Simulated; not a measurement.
# Simulated STM of Mo(110)-(2x1)-Fe surface alloy, part 3 of 3

Aim: Tersoff-Hamann images and vacuum spectra of Mo(110)-(2x1)-Fe surface alloy.

Plane-wave DFT, PBEsol, built-in PAW (the session's first sound run).

So far, work function, upper face (eV): step 2 (relaxing the slab) 4.50.

### 3. Images and spectra (continued)

Level of this step: plane-wave DFT, PBEsol, built-in PAW; Tersoff-Hamann images.

Band density in the ca plane at fractional y = 0.500, with atoms of Mo and Fe within 0.2 Å of it.

Values in Å⁻³, 8 rows by 16 columns, each cell a mean:
```
0.00 0.01 0.02 0.01 0.01 0.01 0.00 0.01 0.01 0.03 0.01 0.00 0.00 0.00 0.00 0.00
0.00 0.01 0.01 0.01 0.03 0.03 0.01 0.00 0.08 0.25 0.01 0.00 0.00 0.00 0.00 0.00
0.00 0.01 0.01 0.01 0.02 0.03 0.01 0.00 0.05 0.16 0.01 0.00 0.00 0.00 0.00 0.00
0.00 0.01 0.02 0.01 0.01 0.01 0.00 0.01 0.01 0.02 0.01 0.00 0.00 0.00 0.00 0.00
0.00 0.01 0.02 0.01 0.01 0.01 0.01 0.00 0.01 0.03 0.01 0.00 0.00 0.00 0.00 0.00
0.00 0.01 0.01 0.01 0.03 0.03 0.01 0.00 0.03 0.06 0.01 0.00 0.00 0.00 0.00 0.00
0.00 0.01 0.01 0.01 0.02 0.03 0.01 0.00 0.03 0.05 0.01 0.00 0.00 0.00 0.00 0.00
0.00 0.01 0.02 0.01 0.01 0.01 0.01 0.01 0.01 0.02 0.01 0.00 0.00 0.00 0.00 0.00
```
Columns run along c (16.0 Å, from fractional 0.25 to 0.91 of the cell), rows up along a (5.5 Å). Atoms in or near the plane, at fractional coordinates: Mo at (0.45, 0.25), Mo at (0.45, 0.75), Mo at (0.62, 0.25), Fe at (0.62, 0.75).

Band density in the ca plane at fractional y = 0.500, with atoms of Mo and Fe within 0.2 Å of it.

Ten steps, logarithmic in the rise over the least value, from '0' (0.0 Å⁻³) to '9' (2.5 Å⁻³), each cell a mean:
```
00012222211111111111111122221100000000000000
00011222111123221111111244421100000000000000
00011222111233332111112478632100000000000000
00011222111333332111112599742100000000000000
00011222111233332111112478632100000000000000
00011222111123221111111244421100000000000000
00012222211111111111111122221100000000000000
00012222211111111111111112221100000000000000
00011222211112211111111233321100000000000000
00011222111233321110012344432100000000000000
00011222111233332110012345432100000000000000
00011222111233332110012345432100000000000000
00011222111223321110012344432100000000000000
00011222211112211111111233321100000000000000
00012222211111111111111112221100000000000000
```
Columns run along c (16.0 Å, from fractional 0.25 to 0.91 of the cell), rows up along a (5.5 Å). Atoms in or near the plane, at fractional coordinates: Mo at (0.45, 0.25), Mo at (0.45, 0.75), Mo at (0.62, 0.25), Fe at (0.62, 0.75).

By hand: a state at energy E under a flat barrier decays with κ = 0.512 √(barrier in eV) Å⁻¹. For the window at +0.3 V the mean barrier is 4.49 − (+0.15) = 4.34 eV, so κ = 1.07 Å⁻¹ for states at the zone centre; the fit gives 1.09 Å⁻¹. It is larger, as for states with momentum along the surface, which decay faster.

Over the biases and setpoints the corrugation runs from 0.026 to 0.52 Å.

### 4. A changed input

A run with a changed input: it repeats the earlier run that gave the images with kpoints.mp_grid.grid from [12, 24, 1] to [3, 6, 1]; its output block differs too.

Contents of input.yaml:

```yaml
crystal:
  lattice:
    - [5.4559600438, 0.0, 0.0]
    - [0.909326674, 2.5719642299, 0.0]
    - [0.0, 0.0, 23.9821590822]
  atoms:
    - { symbol: Mo, position: [0.0, 0.0, 0.35443014] }
    - { symbol: Mo, position: [0.5, 0.0, 0.35443014] }
    - { symbol: Mo, position: [0.25, 0.5, 0.447306947] }
    - { symbol: Mo, position: [0.75, 0.5, 0.447306947] }
    - { symbol: Mo, position: [-0.0005210206, -0.009661227, 0.5395198305] }
    - { symbol: Mo, position: [0.5005210206, 0.009661227, 0.5395198305] }
    - { symbol: Mo, position: [0.25, 0.5, 0.6241903357] }
    - { symbol: Fe, position: [0.75, 0.5, 0.6208154421], spin: 3.0 }
magnetization:
  spin_polarized: true
kpoints:
  mp_grid: { grid: [3, 6, 1] }
hamiltonian:
  xc: pbesol
scf:
  occupations: { method: fermi_dirac, width: 0.05 }
  convergence: { dr2_threshold: 1.0e-09 }
  n_extra_bands: 18
efield:
  axis: 3
  dipole_correction: true
  ramp_position: 0.97
  ramp_width: 0.06
output:
  band_densities: [{ e_range: [-1.0, 0] }, { e_range: [0, 1.0] }]
  write_potential: true
  write_density: true
  volumetric_format: npy
```

The run is started by

```sh
dft run input.yaml --threads 4 --pin off --max-ram 6144MiB --backend cpu --events-out ev --progress --plain --runs-dir out
```

Numbers of over 12 decimals in the logs are rounded to 6 here.

Output:

```text
[...]
Crystal: 8 atoms, lattice volume = 336.530 Å³
Basis set: ecut = 420 eV, 6617 PW (Γ)
Bands: 75, of which v1, the nominal top of the filled ones, is band 57 counted from 1 (56 counted from 0)
Symmetry: 2 space group operations
k-points: 10 of 18
[...]
Starting moments: Σ|m| = 3 μB on 1 of 8 sites
[...]
SCF iter   1: F=—  HF=-38731.397220 eV  |F-HF|=—  |Δ(HF+E_count)|=         —  Δρ=3.37e-2 (↑3.33e-2 ↓3.37e-2)  dr2=4.04e1  dr2_m=1.80e-1  M=2.354 μB ∫|m|=2.831 μB  β_m=1.00  ethr=3.10e-3  p=-0.000 e·Å  D=-1.00e-6 V/Å  ΔV_dip=0.00 eV  dr2_dipole=1.54e0  V_vac-E_F(+/−)=6.32/6.32 eV  ⟨swp⟩=9.2  Hψ=7182  notcnv=0  defer=6
[...]
SCF iter  17: F=-38725.435347 eV  HF=-38725.435347 eV  |F-HF|=1.09e-10  |Δ(HF+E_count)|=  2.91e-10  Δρ=1.67e-7 (↑1.67e-7 ↓1.05e-7)  dr2=2.63e-10  dr2_m=5.33e-12  M=2.206 μB ∫|m|=3.068 μB  ethr=1.00e-12  p=0.029 e·Å  D=1.56e-2 V/Å  ΔV_dip=-0.37 eV  dr2_dipole=3.79e-12  V_vac-E_F(+/−)=4.49/4.86 eV  ⟨swp⟩=10.0  Hψ=5600  notcnv=0
SCF 1 converged in 17 iterations: F = -38725.435347 eV  dr2 = 2.63e-10
[...]
SCF converged after 17 iterations
Magnetization: 2.2062 μB (58.1031 up, 55.8969 down)
Absolute magnetization: 3.0818 μB (∫|ρ↑−ρ↓|, with the PAW one-centre terms)
[...]
Per-site moments (μB) at R_I (Å): [(-0.00380039, 1.125292), (-0.00380039, 1.125292), (0.017587, 1.116740), (-0.00659542, 1.123236), (-0.00616551, 1.037440), (-0.00616551, 1.037440), (-0.133542, 1.056667), (2.416736, 1.037440)]
Free energy (F): -38725.435347 eV
[...]
Internal energy: -38725.363956 eV  (E = F + TS)
E sigma→0 (E₀):  -38725.399652 eV
Entropy (-TS):   -0.071391 eV (-8.924 meV/atom)
Fermi energy:    4.532771 eV
Dipole field:    D = 0.015572 V/Å  (p = 0.028961 e·Å, saw-weighted, corrected)
Work function:   Φ+ = 4.4852 eV   Φ− = 4.8587 eV
[...]
--- Band table (eV; the first three rows and the last of 20) ---
  k-point 0 ↑: bands = [... 53 lower, 3.4568, 3.7052, 3.7525, 4.4981, 4.7904, 5.1383, 5.4468, 5.7113, ... 14 higher]
  k-point 1 ↑: bands = [... 53 lower, 3.0905, 3.5967, 3.6851, 3.9084, 4.1183, 4.4124, 4.6039, 4.7651, ... 14 higher]
  k-point 2 ↑: bands = [... 53 lower, 3.7255, 4.1693, 4.2935, 4.5651, 4.8699, 5.1531, 5.4871, 5.7030, ... 14 higher]
  k-point 9 ↓: bands = [... 53 lower, 3.4357, 3.5896, 3.7081, 4.4899, 4.5888, 4.7356, 4.8878, 5.2574, ... 14 higher]
--- Band densities, each state counted as filled ---
  window                                       electrons  max residual (eV)  cut levels
  e_range: [-1, 0]                   3.777778 + 4.111111             2.7e-6           0
  e_range: [0, 1]                    3.611111 + 4.722222             4.3e-4           0
```

Elapsed: 24 s, on 4 threads of Arm Neoverse V2, shared host; peak memory 1.1 GiB; 90 s of CPU time.

| quantity | this run | earlier run | difference |
| --- | --- | --- | --- |
| work function, upper face (eV) | 4.485 | 4.490 | -0.0044 |
| work function, lower face (eV) | 4.859 | 4.803 | 0.055 |
| dipole along the normal (e·Å) | 0.02896 | 0.02432 | 0.0046 |
| total moment (μB) | 2.206 | 2.335 | -0.13 |
| decay constant at -1 V (Å⁻¹) | 1.181 | 1.159 | 0.022 |
| corrugation at -1 V, setpoint from 3 Å (Å) | 0.07975 | 0.08973 | -0.0100 |
| corrugation at -1 V, setpoint from 3 Å, polarised tip (Å) | 0.03871 | 0.04727 | -0.0086 |
| decay constant at +1 V (Å⁻¹) | 1.087 | 1.049 | 0.037 |
| corrugation at +1 V, setpoint from 3 Å (Å) | 0.3070 | 0.3727 | -0.066 |

What moves beyond 0.01 in its unit (for the dipole 0.5 % and 5e-5 e·Å, for corrugations under 0.1 Å a tenth of their size): dipole along the normal (+0.00465 e·Å), corrugation at +1 V, setpoint from 3 Å (-0.0657 Å), total moment (-0.129 μB), work function, lower face (+0.0555 eV) and decay constant at +1 V (+0.0373 Å⁻¹), among others.

The change shows in the results, which are not taken further.

### 5. Varying the input

An input spoilt on purpose, to show how the run answers: it repeats the earlier run that gave the images with efield.amplitude to 5.0, and scf.max_iter set to 80; its output block differs too.

input.yaml, as its differences from that of step 4:

```diff
@@ -17,3 +17,3 @@
 kpoints:
-  mp_grid: { grid: [3, 6, 1] }
+  mp_grid: { grid: [12, 24, 1] }
 hamiltonian:
@@ -24,2 +24,3 @@
   n_extra_bands: 18
+  max_iter: 80
 efield:
@@ -29,2 +30,3 @@
   ramp_width: 0.06
+  amplitude: 5.0
 output:
```

Output:

```text
[...]
Crystal: 8 atoms, lattice volume = 336.530 Å³
Basis set: ecut = 420 eV, 6617 PW (Γ)
Bands: 75, of which v1, the nominal top of the filled ones, is band 57 counted from 1 (56 counted from 0)
Symmetry: 2 space group operations
k-points: 146 of 288
[...]
Starting moments: Σ|m| = 3 μB on 1 of 8 sites
[...]
SCF iter   1: F=—  HF=-38743.281996 eV  |F-HF|=—  |Δ(HF+E_count)|=         —  Δρ=3.46e-2 (↑3.44e-2 ↓3.46e-2)  dr2=7.96e1  dr2_m=5.79e-2  M=2.620 μB ∫|m|=3.010 μB  β_m=1.00  ethr=3.10e-3  p=3.983 e·Å  D=2.14e0 V/Å  ΔV_dip=-51.36 eV  dr2_dipole=1.72e0  V_vac-E_F(+/−)=38.64/1.74 eV  ⟨swp⟩=12.3  Hψ=152001  notcnv=0  defer=130
[...]
SCF iter  15: F=-38735.401031 eV  HF=-38735.401031 eV  |F-HF|=3.17e-9  |Δ(HF+E_count)|=  2.98e-10  Δρ=2.03e-7 (↑2.03e-7 ↓1.12e-7)  dr2=2.39e-10  dr2_m=4.46e-11  M=2.374 μB ∫|m|=3.059 μB  ethr=1.00e-12  p=3.987 e·Å  D=2.14e0 V/Å  ΔV_dip=-51.41 eV  dr2_dipole=6.36e-12  V_vac-E_F(+/−)=35.80/-0.44 eV  ⟨swp⟩=15.3  Hψ=114969  notcnv=0
WARN: efield: at this solve's end the planar-averaged density reaches 6.99e-3 e/Å³ inside the ramp window [0.9283, 0.2195] (bound 1e-5 e/Å³); the window's nearer edge stands 3.24 Å from this solve's nearest atom along the axis. Its free energy, forces, stress, dipole, levels and responses can be off, and this figure does not tell by how much. The cell may have no vacuum along `efield.axis`. A short vacuum, a low `basis.ecutwfc` or `basis.ecutrho_ratio` and negative occupations (`scf.occupations.method`) can put density there. See the manual's quickstart, § The vacuum guard
SCF 1 converged in 15 iterations: F = -38735.401031 eV  dr2 = 2.39e-10
[...]
SCF converged after 15 iterations
Magnetization: 2.3738 μB (58.1869 up, 55.8131 down)
Absolute magnetization: 3.0761 μB (∫|ρ↑−ρ↓|, with the PAW one-centre terms)
[...]
Per-site moments (μB) at R_I (Å): [(-0.00390815, 1.125292), (-0.00390815, 1.125292), (0.022826, 1.116740), (-0.011338, 1.123236), (-0.019373, 1.037440), (-0.019373, 1.037440), (-0.078986, 1.056667), (2.508490, 1.037440)]
Free energy (F): -38735.401031 eV
[...]
Internal energy: -38735.343435 eV  (E = F + TS)
E sigma→0 (E₀):  -38735.372233 eV
Entropy (-TS):   -0.057597 eV (-7.200 meV/atom)
Fermi energy:    2.519594 eV
Dipole field:    D = 2.143779 V/Å  (p = 3.986968 e·Å, saw-weighted, corrected)
Work function:   not extracted (applied field tilts the vacuum); planar V_es + V_field profile in the machine report
[...]
Vacuum region:   at the solve's end the planar-averaged density reaches 6.99e-3 e/Å³ inside the ramp window [0.9283, 0.2195] (bound 1e-5 e/Å³)
[...]
--- Band table (eV; the first three rows and the last of 292) ---
  k-point 0 ↑: bands = [... 53 lower, 1.3743, 1.7344, 1.7931, 2.4137, 2.4522, 3.1659, 3.3868, 3.7360, ... 14 higher]
  k-point 1 ↑: bands = [... 53 lower, 1.3175, 1.6732, 1.7670, 2.2675, 2.4861, 3.0382, 3.3852, 3.6094, ... 14 higher]
  k-point 2 ↑: bands = [... 53 lower, 1.2252, 1.5062, 1.7148, 2.0581, 2.3326, 2.8851, 3.1845, 3.3713, ... 14 higher]
  k-point 145 ↓: bands = [... 53 lower, 1.9403, 1.9705, 2.0688, 2.7461, 2.7710, 3.0926, 3.2239, 3.6407, ... 14 higher]
--- Band densities, each state counted as filled ---
  window                                       electrons  max residual (eV)  cut levels
  e_range: [-1, 0]                   3.802083 + 4.152778             5.4e-6           0
  e_range: [0, 1]                    4.027778 + 4.871528             5.0e-4           0
```

The job ended after 5.8 min (4 threads; peak memory 4.3 GiB; 23 min of CPU time).

| quantity | this run | earlier run | difference |
| --- | --- | --- | --- |
| dipole along the normal (e·Å) | 3.987 | 0.02432 | 4.0 |
| total moment (μB) | 2.374 | 2.335 | 0.039 |
| decay constant at -1 V (Å⁻¹) | 2.300 | 1.159 | 1.1 |
| corrugation at -1 V, setpoint from 3 Å (Å) | 0.06673 | 0.08973 | -0.023 |
| corrugation at -1 V, setpoint from 3 Å, polarised tip (Å) | 0.05192 | 0.04727 | 0.0046 |
| decay constant at +1 V (Å⁻¹) | 2.243 | 1.049 | 1.2 |
| corrugation at +1 V, setpoint from 3 Å (Å) | 0.1412 | 0.3727 | -0.23 |

The applied field differs between the two, so the dipoles differ in any case.

Besides the dipole, what moves beyond 0.01 in its unit (for the dipole 0.5 % and 5e-5 e·Å, for corrugations under 0.1 Å a tenth of their size): decay constant at +1 V (+1.19 Å⁻¹), decay constant at -1 V (+1.14 Å⁻¹), corrugation at +1 V, setpoint from 3 Å (-0.232 Å), corrugation at -1 V, setpoint from 3 Å (-0.023 Å) and total moment (+0.0389 μB).

In so strong a field the program warns of density in the ramp of the sawtooth; these numbers are not the system's.

### 6. Results

```yaml
work_function: 4.49 eV
filled_states_sample_bias_minus_0p3_v_setpoint_the_mean_density_at_3_a: corrugation 0.13 Å, highest 1.4 Å off the nearest upper atom (Mo)
filled_states_sample_bias_minus_0p3_v_setpoint_the_mean_density_at_4p5_a: corrugation 0.063 Å, highest 1.4 Å off the nearest upper atom (Mo)
filled_states_sample_bias_minus_1_v_setpoint_the_mean_density_at_3_a: corrugation 0.090 Å, highest 1.4 Å off the nearest upper atom (Mo)
filled_states_sample_bias_minus_1_v_setpoint_the_mean_density_at_4p5_a: corrugation 0.026 Å, highest 1.4 Å off the nearest upper atom (Mo)
filled_states_sample_bias_minus_2_v_setpoint_the_mean_density_at_3_a: corrugation 0.12 Å, highest 1.4 Å off the nearest upper atom (Mo)
filled_states_sample_bias_minus_2_v_setpoint_the_mean_density_at_4p5_a: corrugation 0.043 Å, highest 1.4 Å off the nearest upper atom (Mo)
empty_states_sample_bias_plus_0p3_v_setpoint_the_mean_density_at_3_a: corrugation 0.27 Å, highest 1.4 Å off the nearest upper atom (Mo)
empty_states_sample_bias_plus_0p3_v_setpoint_the_mean_density_at_4p5_a: corrugation 0.15 Å, highest 1.4 Å off the nearest upper atom (Mo)
empty_states_sample_bias_plus_1_v_setpoint_the_mean_density_at_3_a: corrugation 0.37 Å, highest 1.4 Å off the nearest upper atom (Mo)
empty_states_sample_bias_plus_1_v_setpoint_the_mean_density_at_4p5_a: corrugation 0.22 Å, highest 1.4 Å off the nearest upper atom (Mo)
empty_states_sample_bias_plus_2_v_setpoint_the_mean_density_at_3_a: corrugation 0.52 Å, highest over Mo
empty_states_sample_bias_plus_2_v_setpoint_the_mean_density_at_4p5_a: corrugation 0.32 Å, highest over Mo
```

What this shows: The bright spots lie over a site between the upper atoms in the filled states and over a site between the upper atoms or, by bias and height, over Mo in the empty states, with corrugations from 0.026 to 0.52 Å. Between 3 and 5 Å the density falls as exp(−2κz) with κ from 1.00 to 1.19 Å⁻¹, so the current drops by a factor of 7.3 to 11 per ångström. A spin-polarised tip changes the corrugation; over all biases run the largest change is from 0.37 to 0.42 Å. The Tersoff-Hamann model takes an s-wave tip and leaves out forces between tip and sample. The in-plane cell was held at the value typed in, not relaxed. The magnetic order is the one reached from the typed start; other orders were not compared. Spin-orbit coupling is left out, which matters for the bands of elements this heavy.

[Logs are printed without paths, hosts, clocks, repeated set-up lines and the standing remarks that a program may print on its own settings, such as how far it seeks lower states.]

[Hosts, paths, dates, database ids (printed as entryN), source tags and the programs' standing remarks are cut or masked in the printed files.]
